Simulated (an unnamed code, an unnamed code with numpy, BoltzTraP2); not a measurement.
# KSrH3 (invented, perovskite type): deformation potentials from strained cells, part 2 of 2

What does a small strain do to the gap and valleys of KSrH3 (invented, perovskite type)? The cell was relaxed beforehand at this level; its volume lies 20.4 % under that of the starting entry.

unnamed code; DFT PBE, scalar-relativistic, plane waves, PAW.

So far. Step 7 (Strained cell: along z, -0.5 %): The run ends at a pressure of 0.10 GPa. Step 8 (Strained cell: shear along [111], +0.5 %): The run ends at a pressure of 0.00 GPa.

### Step 9. Strained cell: shear along [111], -0.5 %

The opposite sign, so that central differences cancel the even orders.

The cell differs from the one that the last finished run ended in (α 89.4 → 90.6°, β 89.4 → 90.6°, γ 89.4 → 90.6°).

File input.yaml:

```yaml
crystal:
  lattice:
    - [4.7818257625, -0.0239091288, -0.0239091288]
    - [-0.0239091288, 4.7818257625, -0.0239091288]
    - [-0.0239091288, -0.0239091288, 4.7818257625]
  atoms:
    - { symbol: K, position: [0.0, 0.0, 0.0] }
    - { symbol: Sr, position: [0.5, 0.5, 0.5] }
    - { symbol: H, position: [0.5, 0.5, 0.0] }
    - { symbol: H, position: [0.5, 0.0, 0.5] }
    - { symbol: H, position: [0.0, 0.5, 0.5] }
kpoints:
  mp_grid: { grid: [4, 4, 4] }
hamiltonian:
  xc: pbe
scf:
  occupations: { method: gaussian, width: 0.01 }
  n_extra_bands: 9
output:
  forces: true
  stress: true
  eigenvalues: true
  eigenstates:
    kpoints: [[0.0, 0.5, 0.5], [0.5, 0.0, 0.5], [0.5, 0.5, 0.0], [0.5, 0.5, 0.5]]
  write_potential: true
  volumetric_format: npy
```

Started as:

```
$ dft run input.yaml --threads 4 --pin off --max-ram 9216MiB --backend cpu --events-out ev --progress --plain --runs-dir out
```

Numbers of over 12 decimals in the logs are rounded to 6 here.

What it wrote:

```text
[...]
Crystal: 5 atoms, lattice volume = 109.332 Å³
Basis set: ecut = 420 eV, 2103 PW (Γ), exchange–correlation on 64×64×64 points (8 copies of the dense FFT grid, shifted against one another)
Bands: 20, of which v1, the nominal top of the filled ones, is band 11 counted from 1 (10 counted from 0)
Symmetry: 12 space group operations
[...]
k-points: 13 of 64
[...]
k-point 0: bands = [... 7 lower, -11.5147, -1.0060, 0.8909, 0.8909, 7.8971, 7.9768, 7.9768, 8.3803, ... 5 higher]
  k-point 1: bands = [... 7 lower, -11.5148, -0.6335, 0.9685, 1.0146, 6.8903, 7.3883, 7.4085, 7.7604, ... 5 higher]
  k-point 2: bands = [... 7 lower, -11.5149, -0.1527, 1.0321, 1.0516, 6.7334, 7.0367, 7.0530, 7.1957, ... 5 higher]
  k-point 12: bands = [... 7 lower, -11.5412, 1.5246, 1.5246, 1.5793, 5.1978, 5.1978, 5.2499, 7.5374, ... 5 higher]
[key lines of the parts left out:]
SCF converged after 6 iterations
Free energy (F): -5131.164137 eV
Fermi energy:    2.927447 eV
P = ⅓ Tr σ = -0.0045 GPa (-0.045 kbar)
```

Run time: 0.38 s. Hardware: 4 threads of AMD EPYC 9R45, shared host; peak memory 0.39 GiB.

From the run's Fermi level; bands 1 to 11 are filled. Levels at the listed points:

```
 k1   k2   k3  band 9 (eV)  band 10 (eV)  band 11 (eV)  band 12 (eV)  band 13 (eV)  band 14 (eV)
  0  0.5  0.5       -2.529        -1.477        -1.439         1.348         3.693         3.696
0.5    0  0.5       -2.529        -1.477        -1.439         1.348         3.693         3.696
0.5  0.5    0       -2.529        -1.477        -1.439         1.348         3.693         3.696
0.5  0.5  0.5       -1.403        -1.403        -1.348          2.27          2.27         2.322
```

The run ends at a pressure of 0.00 GPa.

### Step 10. Deformation potentials

Levels of different cells share no zero. Differences between bands need none; single edges are taken against the potential at the nuclei and a deep semicore band.

This step: DFT PBE, scalar-relativistic, plane waves, PAW (unnamed code with numpy post-processing).

This step gave:

```
bulk modulus                            : 20.3 GPa
conduction volume potential             : 3.466 eV, from the deepest semicore band
valence volume potential                : 2.684 eV, from the deepest semicore band
C11                                     : 45.7 GPa
C12                                     : 7.6 GPa
C44                                     : 10.4 GPa
effective acoustic potentials           : 3.47 eV, electrons, as the scattering model takes them: the volume part, with a shear part where a uniaxial potential or b and d were obtained; below cubic symmetry the r.m.s. over the strain directions that were run, each counted once
volume deformation potential of the gap : 0.782 eV, dE_gap/dlnV
pressure coefficient of the gap         : -38.5 meV/GPa
```

Central differences at +-0.005; hydro per unit volume strain; trig: xy = yz = xz; mean over a degenerate set; potential at the nuclei: smooth potential under a Gaussian of 0.2 Å, mean over atoms; neither reference gives absolute potentials. Deformation, by row:

```
strain        band  point  kx (Å⁻¹)  ky (Å⁻¹)  kz (Å⁻¹)  dE/d(strain), from the electrostatic potential at the nuclei (eV)  the same from the deepest semicore band (eV)  lowest branch less the mean (eV)  highest branch less the mean (eV)
 hydro  conduction      M         0    -0.657    -0.657                                                              1.483                                         3.466                                 -                                  -
 hydro     valence      R    -0.657    -0.657    -0.657                                                              0.701                                         2.684                                 0                                  0
    zz  conduction      M         0    -0.657    -0.657                                                              1.071                                         3.056                                 -                                  -
    zz  conduction      M    -0.657    -0.657         0                                                              2.307                                         4.292                                 -                                  -
    zz     valence      R    -0.657    -0.657    -0.657                                                              0.701                                         2.686                            -1.908                              0.954
  trig  conduction      M         0    -0.657    -0.657                                                              0.003                                         0.007                                 -                                  -
  trig     valence      R    -0.657    -0.657    -0.657                                                                  0                                         0.003                              -7.3                               3.65
```

One per cent more volume, by uniform scaling, moves the gap of 2.73 eV by +8 meV.

### Step 11. Summary of results

```
bulk modulus                            : 20.3 GPa
conduction volume potential             : 3.466 eV, from the deepest semicore band
valence volume potential                : 2.684 eV, from the deepest semicore band
C11                                     : 45.7 GPa
C12                                     : 7.6 GPa
C44                                     : 10.4 GPa
effective acoustic potentials           : 3.47 eV, electrons, as the scattering model takes them: the volume part, with a shear part where a uniaxial potential or b and d were obtained; below cubic symmetry the r.m.s. over the strain directions that were run, each counted once
volume deformation potential of the gap : 0.782 eV, dE_gap/dlnV
pressure coefficient of the gap         : -38.5 meV/GPa
```

In words: The gap changes by 0.78 eV per unit of uniform volume strain, and by -38 meV per GPa of hydrostatic pressure. Uniform shrinking of the cell narrows the gap. Differences between bands need no reference. Shifts of a single edge depend on the reference, and neither one used here is absolute. Spin–orbit coupling is left out, which can shift and split bands of the heavier elements. The structure was built on a prototype and is not known to exist; its stability against other structures was not tested. A zone-centre mode is imaginary: this structure is unstable and would distort.

[Launcher and loader lines and one remark on files are left out of these logs.]

[Logs are printed without paths, hosts, clocks, repeated set-up lines and the standing remarks that a program may print on its own settings, such as how far it seeks lower states.]

[Hosts, paths, dates, database ids (printed as entryN), source tags and the programs' standing remarks are cut or masked in the printed files.]
